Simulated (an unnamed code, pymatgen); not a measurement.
## What does IrC look like in a diffractometer?

Space group P6_3/mmc (no. 194), a = 2.8669 Å, c = 5.7149 Å.

```csv
site,atom,x,y,z
2c,Ir,1/3,2/3,1/4
2a,C,0,0,1/2
```

The structure is made up (other elements in a known structure type) and was relaxed with DFT (PBEsol) in that symmetry; it need not be stable.

Predict the lines for neutrons of λ = 2.52 Å (absorption by Ir left out), 5° to 90° (lines of intensity 1 or more), with no thermal factor.

```csv
2θ (°),d (Å),I,hkl
52.330,2.8574,3.5,002
67.190,2.2772,77.5,101
84.490,1.8742,100.0,102
```

The strongest lines are 102 at 84.49°, 101 at 67.19° and 002 at 52.33°. Calculated with pymatgen: kinematic powder neutron diffraction, constant wavelength, bound coherent scattering lengths of natural elements, Lorentz factor 1/(sin² θ cos θ), nuclear scattering alone.

Intensity goes as |F|² × multiplicity × Lorentz factor, with F = Σ b exp(−B s²) × Σ exp 2πi(hx + ky + lz) over the elements, s = sin θ/λ (b in fm):

| hkl | s (Å⁻¹) | Ir: b·T × phase sum | C: b·T × phase sum | abs F | m | L | I |
| --- | --- | --- | --- | --- | --- | --- | --- |
| 102 | 0.267 | 10.60 × (1.00) | 6.65 × (2.00) | 23.9 | 12 | 3.0 | 100.0 |
| 101 | 0.220 | 10.60 × (-1.73) | 6.65 × (0.00) | 18.4 | 12 | 3.9 | 77.5 |
| 002 | 0.175 | 10.60 × (-2.00) | 6.65 × (2.00) | 7.9 | 2 | 5.7 | 3.5 |

For 102, |F| is 69 % of what all atoms in phase would give; for 002 it is 23 %.

Measured cost of the runs behind these results (IrC), all on 4 threads of Intel Xeon Platinum 8488C (Sapphire Rapids), shared host:

| program | run | level | atoms | k-mesh | cutoff | wall time |
| --- | --- | --- | --- | --- | --- | --- |
| pymatgen | neutron powder pattern | – | – | – | – | 1.9 s |
| unnamed code | cell relaxation | PBEsol | 4 | 9×9×6 | 420 eV | 16 s |

[Logs are printed without paths, hosts, clocks, repeated set-up lines and the standing remarks that a program may print on its own settings, such as how far it seeks lower states.]

[A formula made up here can match a known compound.]
